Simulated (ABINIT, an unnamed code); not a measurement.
# TlH3 (Pm-3m): zone-centre phonons, part 4 of 4

Wanted: the vibrations of TlH3 (Pm-3m) at Γ, by two programs.

ABINIT 10.8.3; DFT LDA, scalar-relativistic, plane waves, HGH norm-conserving pseudopotentials.

So far, highest optical zone-centre mode (no LO-TO term) (cm⁻¹): step 5 (modes with the sum rule) 1493. The relaxed cell has a = 3.738 Å (conventional setting).

The structure was built from a prototype and need not be the compound's stable phase.

### 6. Sum rules set otherwise (asr 0)

Without the rule the raw error of the acoustic modes shows.

The input, anaddb.abi:

```
ddb_filepath "gamma_DDB"
output_file "anaddb.abo"
outdata_prefix "anaddb"
asr 0
chneut 0
enunit 2
eivec 1
nph1l 1
qph1l 0.0 0.0 0.0 1.0
```

The input, mrgddb.in:

```
gamma_DDB
merged
2
dfpt_gammao_DDB
gso_DDB
```

Started as:

```sh
mrgddb < mrgddb.in > mrgddb.log
OMP_NUM_THREADS=1 anaddb anaddb.abi > anaddb.log
```

anaddb.abo, the main output file:

```text
-outvars_anaddb: echo values of input variables ----------------------

 Miscellaneous information :
      enunit         2
       eivec         1
      chneut         0
 First list of wavevector (reduced coord.) :
       nph1l         1
       qph1l
                     0.00000000E+00  0.00000000E+00  0.00000000E+00    1.000E+00

================================================================================

 read the DDB information and perform some checks

  ==== Info on the Cryst% object ====
 Real(R)+Recip(G) space primitive vectors, cartesian coordinates (Bohr,Bohr^-1):
 R(1)=  7.0634290  0.0000000  0.0000000  G(1)=  0.1415743  0.0000000  0.0000000
 R(2)=  0.0000000  7.0634290  0.0000000  G(2)=  0.0000000  0.1415743  0.0000000
 R(3)=  0.0000000  0.0000000  7.0634290  G(3)=  0.0000000  0.0000000  0.1415743
 Unit cell volume ucvol=  3.5240881E+02 bohr^3
 Angles (23,13,12)=  9.00000000E+01  9.00000000E+01  9.00000000E+01 degrees
 Time-reversal symmetry is present
 Reduced atomic positions [iatom, xred, symbol]:
    1)    0.0000000  0.0000000  0.0000000  Tl
    2)    0.5000000  0.0000000  0.0000000   H
    3)    0.0000000  0.5000000  0.0000000   H
    4)    0.0000000  0.0000000  0.5000000   H

 DDB file with 3 blocks has been read.

================================================================================

 Treat the first list of vectors

  Phonon wavevector (reduced coordinates) :  0.00000  0.00000  0.00000
 Phonon energies in Hartree :
  -1.197132E-06 -1.197131E-06 -1.197126E-06  8.312283E-04  8.312283E-04
   8.312283E-04  1.711014E-03  1.711014E-03  1.711014E-03  6.802341E-03
   6.802341E-03  6.802341E-03
 Phonon energies in meV     :
- -3.257563E-02 -3.257559E-02 -3.257547E-02  2.261887E+01  2.261887E+01
-  2.261887E+01  4.655907E+01  4.655907E+01  4.655907E+01  1.851011E+02
-  1.851011E+02  1.851011E+02
 Phonon frequencies in cm-1    :
- -2.627402E-01 -2.627399E-01 -2.627389E-01  1.824335E+02  1.824335E+02
-  1.824335E+02  3.755242E+02  3.755242E+02  3.755242E+02  1.492941E+03
-  1.492941E+03  1.492941E+03
 Phonon frequencies in Thz     :
- -7.876753E-03 -7.876743E-03 -7.876713E-03  5.469219E+00  5.469219E+00
-  5.469219E+00  1.125793E+01  1.125793E+01  1.125793E+01  4.475726E+01
-  4.475726E+01  4.475726E+01
 Phonon energies in Kelvin  :
- -3.780245E-01 -3.780241E-01 -3.780226E-01  2.624811E+02  2.624811E+02
-  2.624811E+02  5.402956E+02  5.402956E+02  5.402956E+02  2.148010E+03
-  2.148010E+03  2.148010E+03

 Eigendisplacements
 (will be given, for each mode : in cartesian coordinates
   for each atom the real part of the displacement vector,
   then the imaginary part of the displacement vector - absolute values smaller than 1.0d-7 are set to zero)
  Mode number    1   Energy   -1.197132E-06
 Attention : low frequency mode.
   (Could be unstable or acoustic mode)
-  1  0.00000000E+00  0.00000000E+00  1.62632770E-03
-     0.00000000E+00  0.00000000E+00  0.00000000E+00
-  2  0.00000000E+00  0.00000000E+00  1.62634599E-03
-     0.00000000E+00  0.00000000E+00  0.00000000E+00
-  3  0.00000000E+00  0.00000000E+00  1.62634599E-03
-     0.00000000E+00  0.00000000E+00  0.00000000E+00
-  4  0.00000000E+00  0.00000000E+00  1.62633635E-03
-     0.00000000E+00  0.00000000E+00  0.00000000E+00
  Mode number    2   Energy   -1.197131E-06
 Attention : low frequency mode.
   (Could be unstable or acoustic mode)
-  1  0.00000000E+00 -1.62632769E-03  0.00000000E+00
-     0.00000000E+00  0.00000000E+00  0.00000000E+00
-  2  0.00000000E+00 -1.62634598E-03  0.00000000E+00
-     0.00000000E+00  0.00000000E+00  0.00000000E+00
-  3  0.00000000E+00 -1.62633634E-03  0.00000000E+00
-     0.00000000E+00  0.00000000E+00  0.00000000E+00
-  4  0.00000000E+00 -1.62634598E-03  0.00000000E+00
-     0.00000000E+00  0.00000000E+00  0.00000000E+00
  Mode number    3   Energy   -1.197126E-06
 Attention : low frequency mode.
   (Could be unstable or acoustic mode)
-  1  1.62632769E-03  0.00000000E+00  0.00000000E+00
-     0.00000000E+00  0.00000000E+00  0.00000000E+00
-  2  1.62633634E-03  0.00000000E+00  0.00000000E+00
-     0.00000000E+00  0.00000000E+00  0.00000000E+00
-  3  1.62634598E-03  0.00000000E+00  0.00000000E+00
-     0.00000000E+00  0.00000000E+00  0.00000000E+00
-  4  1.62634598E-03  0.00000000E+00  0.00000000E+00
-     0.00000000E+00  0.00000000E+00  0.00000000E+00
  Mode number    4   Energy    8.312283E-04
-  1  0.00000000E+00  0.00000000E+00 -1.87138316E-04
-     0.00000000E+00  0.00000000E+00  0.00000000E+00
-  2  0.00000000E+00 -1.51869302E-06  1.57359395E-02
-     0.00000000E+00  0.00000000E+00  0.00000000E+00
-  3  0.00000000E+00 -6.24849904E-07  1.57359395E-02
-     0.00000000E+00  0.00000000E+00  0.00000000E+00
-  4  0.00000000E+00 -1.51869302E-06  6.47438303E-03
-     0.00000000E+00  0.00000000E+00  0.00000000E+00
  Mode number    5   Energy    8.312283E-04
-  1  0.00000000E+00 -1.87138315E-04  0.00000000E+00
-     0.00000000E+00  0.00000000E+00  0.00000000E+00
-  2 -8.41980631E-07  1.57359394E-02  1.51868869E-06
-     0.00000000E+00  0.00000000E+00  0.00000000E+00
-  3 -2.04642762E-06  6.47438298E-03  1.51868869E-06
-     0.00000000E+00  0.00000000E+00  0.00000000E+00
-  4 -2.04642762E-06  1.57359394E-02  6.24848123E-07
-     0.00000000E+00  0.00000000E+00  0.00000000E+00
  Mode number    6   Energy    8.312283E-04
-  1  1.87138316E-04  0.00000000E+00  0.00000000E+00
-     0.00000000E+00  0.00000000E+00  0.00000000E+00
-  2 -6.47438301E-03 -2.04642441E-06  0.00000000E+00
-     0.00000000E+00  0.00000000E+00  0.00000000E+00
-  3 -1.57359394E-02 -8.41979309E-07  0.00000000E+00
-     0.00000000E+00  0.00000000E+00  0.00000000E+00
-  4 -1.57359394E-02 -2.04642441E-06  0.00000000E+00
-     0.00000000E+00  0.00000000E+00  0.00000000E+00
  Mode number    7   Energy    1.711014E-03
-  1  0.00000000E+00  0.00000000E+00  0.00000000E+00
-     0.00000000E+00  0.00000000E+00  0.00000000E+00
-  2  0.00000000E+00  3.87330942E-06 -1.64963400E-02
-     0.00000000E+00  0.00000000E+00  0.00000000E+00
-  3 -1.03806538E-07  0.00000000E+00  1.64963400E-02
-     0.00000000E+00  0.00000000E+00  0.00000000E+00
-  4  1.03806538E-07 -3.87330942E-06  0.00000000E+00
-     0.00000000E+00  0.00000000E+00  0.00000000E+00
  Mode number    8   Energy    1.711014E-03
-  1  0.00000000E+00  0.00000000E+00  0.00000000E+00
-     0.00000000E+00  0.00000000E+00  0.00000000E+00
-  2  0.00000000E+00  1.64963400E-02  3.87331154E-06
-     0.00000000E+00  0.00000000E+00  0.00000000E+00
-  3 -3.37121976E-07  0.00000000E+00 -3.87331154E-06
-     0.00000000E+00  0.00000000E+00  0.00000000E+00
-  4  3.37121976E-07 -1.64963400E-02  0.00000000E+00
-     0.00000000E+00  0.00000000E+00  0.00000000E+00
  Mode number    9   Energy    1.711014E-03
-  1  0.00000000E+00  0.00000000E+00  0.00000000E+00
-     0.00000000E+00  0.00000000E+00  0.00000000E+00
-  2  0.00000000E+00  3.37146340E-07 -1.03727380E-07
-     0.00000000E+00  0.00000000E+00  0.00000000E+00
-  3  1.64963404E-02  0.00000000E+00  1.03727380E-07
-     0.00000000E+00  0.00000000E+00  0.00000000E+00
-  4 -1.64963404E-02 -3.37146340E-07  0.00000000E+00
-     0.00000000E+00  0.00000000E+00  0.00000000E+00
  Mode number   10   Energy    6.802341E-03
-  1  0.00000000E+00  0.00000000E+00  6.41208953E-05
-     0.00000000E+00  0.00000000E+00  0.00000000E+00
-  2  0.00000000E+00  0.00000000E+00  4.67594407E-03
-     0.00000000E+00  0.00000000E+00  0.00000000E+00
-  3  0.00000000E+00  0.00000000E+00  4.67594407E-03
-     0.00000000E+00  0.00000000E+00  0.00000000E+00
-  4  0.00000000E+00  0.00000000E+00 -2.23538786E-02
-     0.00000000E+00  0.00000000E+00  0.00000000E+00
  Mode number   11   Energy    6.802341E-03
-  1  0.00000000E+00  6.41208953E-05  0.00000000E+00
-     0.00000000E+00  0.00000000E+00  0.00000000E+00
-  2  0.00000000E+00  4.67594407E-03  0.00000000E+00
-     0.00000000E+00  0.00000000E+00  0.00000000E+00
-  3  0.00000000E+00 -2.23538786E-02  0.00000000E+00
-     0.00000000E+00  0.00000000E+00  0.00000000E+00
-  4  0.00000000E+00  4.67594407E-03  0.00000000E+00
-     0.00000000E+00  0.00000000E+00  0.00000000E+00
  Mode number   12   Energy    6.802341E-03
-  1  6.41208953E-05  0.00000000E+00  0.00000000E+00
-     0.00000000E+00  0.00000000E+00  0.00000000E+00
-  2 -2.23538786E-02  0.00000000E+00  0.00000000E+00
-     0.00000000E+00  0.00000000E+00  0.00000000E+00
-  3  4.67594407E-03  0.00000000E+00  0.00000000E+00
-     0.00000000E+00  0.00000000E+00  0.00000000E+00
-  4  4.67594407E-03  0.00000000E+00  0.00000000E+00
-     0.00000000E+00  0.00000000E+00  0.00000000E+00

 Analysis of degeneracies and characters (maximum tolerance=1.00E-06 a.u.)
 For each vibration mode, or group of modes if degenerate,
 the characters are given for each symmetry operation (see the list in the log file).
 Symmetry characters of vibration mode #   1
       degenerate with vibration modes #   2 to    3
  3.0 -3.0 -1.0  1.0 -1.0  1.0 -1.0  1.0  1.0 -1.0 -1.0  1.0  1.0 -1.0 -1.0  1.0
  0.0 -0.0  0.0 -0.0 -0.0  0.0 -0.0  0.0  1.0 -1.0 -1.0  1.0 -1.0  1.0  1.0 -1.0
  0.0 -0.0 -0.0  0.0 -0.0  0.0  0.0 -0.0  1.0 -1.0  1.0 -1.0 -1.0  1.0 -1.0  1.0
 Symmetry characters of vibration mode #   4
       degenerate with vibration modes #   5 to    6
  3.0 -3.0 -1.0  1.0 -1.0  1.0 -1.0  1.0  1.0 -1.0 -1.0  1.0  1.0 -1.0 -1.0  1.0
  0.0 -0.0  0.0 -0.0 -0.0  0.0 -0.0  0.0  1.0 -1.0 -1.0  1.0 -1.0  1.0  1.0 -1.0
  0.0 -0.0 -0.0  0.0 -0.0  0.0  0.0 -0.0  1.0 -1.0  1.0 -1.0 -1.0  1.0 -1.0  1.0
 Symmetry characters of vibration mode #   7
       degenerate with vibration modes #   8 to    9
  3.0 -3.0 -1.0  1.0 -1.0  1.0 -1.0  1.0 -1.0  1.0  1.0 -1.0 -1.0  1.0  1.0 -1.0
 -0.0  0.0  0.0 -0.0 -0.0  0.0  0.0 -0.0 -1.0  1.0  1.0 -1.0  1.0 -1.0 -1.0  1.0
 -0.0  0.0 -0.0  0.0  0.0 -0.0  0.0 -0.0 -1.0  1.0 -1.0  1.0  1.0 -1.0  1.0 -1.0
 Symmetry characters of vibration mode #  10
       degenerate with vibration modes #  11 to   12
  3.0 -3.0 -1.0  1.0 -1.0  1.0 -1.0  1.0  1.0 -1.0 -1.0  1.0  1.0 -1.0 -1.0  1.0
 -0.0  0.0 -0.0  0.0  0.0 -0.0  0.0 -0.0  1.0 -1.0 -1.0  1.0 -1.0  1.0  1.0 -1.0
 -0.0  0.0  0.0 -0.0  0.0 -0.0 -0.0  0.0  1.0 -1.0  1.0 -1.0 -1.0  1.0 -1.0  1.0
-
```

Zone-centre frequencies as printed; negative means imaginary. Modes:

```csv
mode,frequency (cm⁻¹)
1,-0.26
2,-0.26
3,-0.26
4,182.4
5,182.4
6,182.4
7,375.5
8,375.5
9,375.5
10,1493
11,1493
12,1493
```

### 7. The same in the unnamed code

The same cell goes through another code, with its own cutoff. The potentials differ.

This step: DFT LDA, scalar-relativistic, plane waves, PseudoDojo norm-conserving pseudopotentials (unnamed code).

The input, input.yaml:

```yaml
crystal:
  lattice:
    - [3.7378056808, 0.0, 0.0]
    - [0.0, 3.7378056808, 0.0]
    - [0.0, 0.0, 3.7378056808]
  atoms:
    - { symbol: Tl, position: [0.0, 0.0, 0.0] }
    - { symbol: H, position: [0.5, 0.0, 0.0] }
    - { symbol: H, position: [0.0, 0.5, 0.0] }
    - { symbol: H, position: [0.0, 0.0, 0.5] }
kpoints:
  mp_grid: { grid: [8, 8, 8] }
hamiltonian:
  xc: lda
  pseudopotentials: { kind: nc, accuracy: standard }
scf:
  occupations: { method: gaussian, width: 0.27211 }
output:
  eigenvalues: true
phonons:
  method: dfpt
```

Started as:

```sh
dft run input.yaml --threads 2 --pin off --max-ram 4096MiB --backend cpu --events-out ev --progress --plain --runs-dir out
```

The log of the run:

```text
zone centre: on kpoints.mp_grid the ground state, and the responses unless they are solved on pairs of k-points, stand on 125 of the mesh's 512 k-points, reduced under 8 symmetry operations, with k and −k counted as one. Each operation leaves every solved displacement unchanged or reverses it
Engine: dft, x86_64-unknown-linux-gnu
Pseudopotentials: kind: nc
Pseudopotential: Tl, nc, valence charge 13, recommended cutoff 843.552974 eV (normal), Tl.nc.paw (PseudoDojo's, or run here from an input of PseudoDojo's; its table is named by hamiltonian.pseudopotentials.accuracy)
Pseudopotential: H, nc, valence charge 1, recommended cutoff 1006.821291 eV (normal), H.nc.paw (PseudoDojo's, or run here from an input of PseudoDojo's; its table is named by hamiltonian.pseudopotentials.accuracy)
Functional definition: SPW92
  exchange = slater_x
  correlation = pw_c
Crystal: 4 atoms, lattice volume = 52.222 Å³
Basis set: ecut = 1006.821291 eV, 3791 PW (Γ), exchange–correlation on 80×80×80 points (8 copies of the dense FFT grid, shifted against one another)
Bands: 12, of which v1, the nominal top of the filled ones, is band 8 counted from 1 (7 counted from 0)
Symmetry: 48 space group operations
k-points: 125 of 512 (irreducible under 8 space group operations)
Non-local potential: Tl, projectors of the file, l = 0: 2, l = 1: 2, l = 2: 2
Non-local potential: H, projectors of the file, l = 0: 2, l = 1: 1
Initial density: superposition of atomic densities (chi_scale 0.1, normalization cell, long waves kept (reshape's long-wave potential 0.00 eV rms))
Initial wavefunctions: pseudopotential atomic-orbital guess
Functional: x = slater, c = lda
SCF iter   1: F=—  HF=-1696.321721 eV  |F-HF|=—  |Δ(HF+E_count)|=         —  Δρ=5.67e-2  dr2=1.62e0  ethr=3.10e-3  ⟨swp⟩=5.8  Hψ=9104  notcnv=0
preconditioner: auto → LDOS  [metal: Δε(μ)=0.164 eV  Ē_g=14.103 eV  σ=0.272 eV  W_gap=0.30  n_scr=6 (ndim 8)  ℏωp=20.6 eV  f_vac=0.023  D(μ)=0.83/eV (n_scr^D=6)  β→1.0]
SCF iter   2: F=—  HF=-1695.759780 eV  |F-HF|=—  |Δ(HF+E_count)|=   5.62e-1  Δρ=1.92e-2  dr2=1.33e-1  ethr=3.10e-3  ⟨swp⟩=3.0  Hψ=3933  notcnv=0
preconditioner: auto → none  [metal: Δε(μ)=0.278 eV  Ē_g=14.431 eV  σ=0.272 eV  W_gap=0.47  n_scr=6 (ndim 8)  ℏωp=20.6 eV  f_vac=0.128  D(μ)=0.79/eV (n_scr^D=0)  β→0.5]
SCF iter   3: F=—  HF=-1695.709126 eV  |F-HF|=—  |Δ(HF+E_count)|=   5.07e-2  Δρ=2.78e-3  dr2=1.17e-3  ethr=8.34e-4  ⟨swp⟩=2.3  Hψ=2726  notcnv=0
SCF iter   4: F=—  HF=-1695.709452 eV  |F-HF|=—  |Δ(HF+E_count)|=   3.26e-4  Δρ=2.96e-4  dr2=2.64e-5  ethr=7.30e-6  ⟨swp⟩=2.5  Hψ=2491  notcnv=0
SCF iter   5: F=—  HF=-1695.709451 eV  |F-HF|=—  |Δ(HF+E_count)|=   1.69e-6  Δρ=7.87e-5  dr2=3.00e-6  ethr=1.65e-7  ⟨swp⟩=2.2  Hψ=2465  notcnv=0
SCF iter   6: F=—  HF=-1695.709450 eV  |F-HF|=—  |Δ(HF+E_count)|=   7.45e-7  Δρ=8.25e-6  dr2=2.09e-8  ethr=1.87e-8  ⟨swp⟩=2.3  Hψ=2456  notcnv=0
SCF iter   7: F=—  HF=-1695.709454 eV  |F-HF|=—  |Δ(HF+E_count)|=   3.57e-6  Δρ=1.03e-6  dr2=5.08e-10  ethr=1.30e-10  ⟨swp⟩=2.8  Hψ=2589  notcnv=0
SCF iter   8: F=-1695.709454 eV  HF=-1695.709454 eV  |F-HF|=2.27e-13  |Δ(HF+E_count)|=  1.37e-10  Δρ=3.50e-8  dr2=2.04e-13  ethr=1.00e-12  ⟨swp⟩=7.5  Hψ=11102  notcnv=0
SCF 1 converged in 8 iterations: F = -1695.709454 eV  dr2 = 2.04e-13
DFPT response loops at Γ: preconditioner auto → Kerker (q_TF=auto, 2.240 Å⁻¹) (partly filled bands, converged f_vac=0.132); β = 1.00, the filter's whole step (`scf.mixing.beta` (0.50) is not read by the response loops under this deck's `scf.mixing.preconditioner`; to damp them name `kerker` or `kerker_dos`, under which they read `scf.mixing.beta`, and type it under 1.00, their step now; both keys bind the ground state too); Broyden in place of MSR1
SCF converged after 8 iterations
Free energy (F): -1695.709454 eV
Harris-Foulkes:  -1695.709454 eV  (|F-HF|=2.27e-13)
Internal energy: -1695.679370 eV  (E = F + TS)
E sigma→0 (E₀):  -1695.694412 eV
Entropy (-TS):   -0.030083 eV (-7.521 meV/atom)
Fermi energy:    4.742760 eV
--- Per-component energies (eV) ---
  E_band       = -72.914553
  E_kinetic    = 892.576667
  E_local      = -1232.150213  (includes V_loc(G=0)·N_el)
  E_nonlocal   = -288.368941
  E_hartree    = 437.055278
  E_xc         = -543.623613
  E_vxc        = -319.082614  (∫ρ·V_xc dr)
  E_ewald      = -961.168548
  E_smearing   = -0.030083  (= −TS)
  E_closure    = 0.000000  (closes the sum)
  Σ components = -1695.709454   (vs F -1695.709454, Δ=0.00e0)
--- Band table (eV; the first three rows and the last of 125) ---
  k-point 0: bands = [... 4 lower, -6.8025, -6.0144, 5.8785, 5.8785, 8.2552, 8.2552, 8.2552, 10.8185]
  k-point 1: bands = [... 4 lower, -6.8015, -5.8661, 4.3666, 5.9172, 8.4126, 8.4126, 8.8323, 11.9594]
  k-point 2: bands = [... 4 lower, -6.7991, -5.3927, 2.0881, 6.0157, 8.8348, 8.8348, 9.2913, 13.7599]
  k-point 124: bands = [... 4 lower, -6.9480, 0.1542, 0.1542, 0.1542, 0.2016, 10.1481, 10.1481, 10.1481]
--- Phonons (Γ-DFPT): 3 representative perturbations + reference, on 125 of 512 k-points (Σ response iterations 9) ---
  k mesh reduced under 8 symmetry operations, with k and −k counted as one. Each operation leaves every solved displacement unchanged or reverses it
  ASR residual: 1.363e-5 → 0.000e0 eV/Å²; symmetrization residual: 1.629e-6 eV/Å²
  ASR residual per site (eV/Å²): 2.18e-6 1.36e-5 1.36e-5 1.36e-5
  Γ frequencies (cm⁻¹): 0.00 0.00 0.00 327.75 327.75 327.75 357.19 357.19 357.19 1725.20 1725.20 1725.20
  non-analytic LO–TO correction: not included (Born effective charges unavailable; polar crystals: no LO–TO splitting at Γ)
```

It took 18 s on 2 threads; peak memory 0.91 GiB; 35 s of CPU time.

This step gave:

```
sum-rule residual before enforcement             : 1.36e-5 eV/Å²
highest optical zone-centre mode (no LO-TO term) : 1725 cm⁻¹
lowest optical zone-centre mode                  : 327.8 cm⁻¹
```

### 8. Side by side: ABINIT HGH and the unnamed code, PseudoDojo

Worked out from the results:

```yaml
root_mean_square_difference: 170.1 cm⁻¹
largest_difference: 232.3 cm⁻¹
```

Optical modes, paired by symmetry label. Frequencies side by side, by row:

```csv
q (reciprocal lattice),mode,ABINIT HGH (cm⁻¹),"unnamed code, PseudoDojo (cm⁻¹)"
0 0 0,4,182.4,357.2
0 0 0,5,182.4,357.2
0 0 0,6,182.4,357.2
0 0 0,7,375.5,327.7
0 0 0,8,375.5,327.7
0 0 0,9,375.5,327.7
0 0 0,10,1493,1725
0 0 0,11,1493,1725
0 0 0,12,1493,1725
```

At the zone centre the largest difference (acoustic modes at Γ apart) is 16 % of the highest mode.

### 9. Outcome

```
space group after relaxation                                           : Pm-3m
volume per atom                                                        : 13.1 Å³
highest optical zone-centre mode (no LO-TO term)                       : 1493 cm⁻¹
lowest optical zone-centre mode                                        : 182.4 cm⁻¹
imaginary optical modes at the zone centre (no q mesh in this session) : none
largest difference from the unnamed code, PseudoDojo                             : 232.3 cm⁻¹
```

**Reading.** At the LDA level the optical modes of TlH3 (Pm-3m) at the zone centre run from 182 to 1493 cm⁻¹. On other potentials, and in a cell that was not relaxed for them, the second run differs strongly on some modes. ABINIT HGH and the unnamed code, PseudoDojo differ by 170.1 cm⁻¹ in the root mean square and by 232.3 cm⁻¹ at most, 15.6 % of the highest mode compared (acoustic modes at Γ left out); the two use different potentials, and the cell was not relaxed for the second set. These are harmonic frequencies at zero temperature: anharmonic shifts and linewidths and thermal expansion are left out. Spin-orbit coupling is left out, which can matter for the heavy elements here. The HGH files keep few electrons and have no core correction, which is cheap but rough for Tl. In a metal the frequencies hang on the k mesh and the smearing, most of all near Kohn anomalies. The structure is a hypothetical one, built on a prototype.

[Host names and launcher messages were left out of these logs when they were recorded.]

[Logs are printed without paths, hosts, clocks, repeated set-up lines and the standing remarks that a program may print on its own settings, such as how far it seeks lower states.]

[Hosts, paths, dates, database ids (printed as entryN), source tags and the programs' standing remarks are cut or masked in the printed files.]
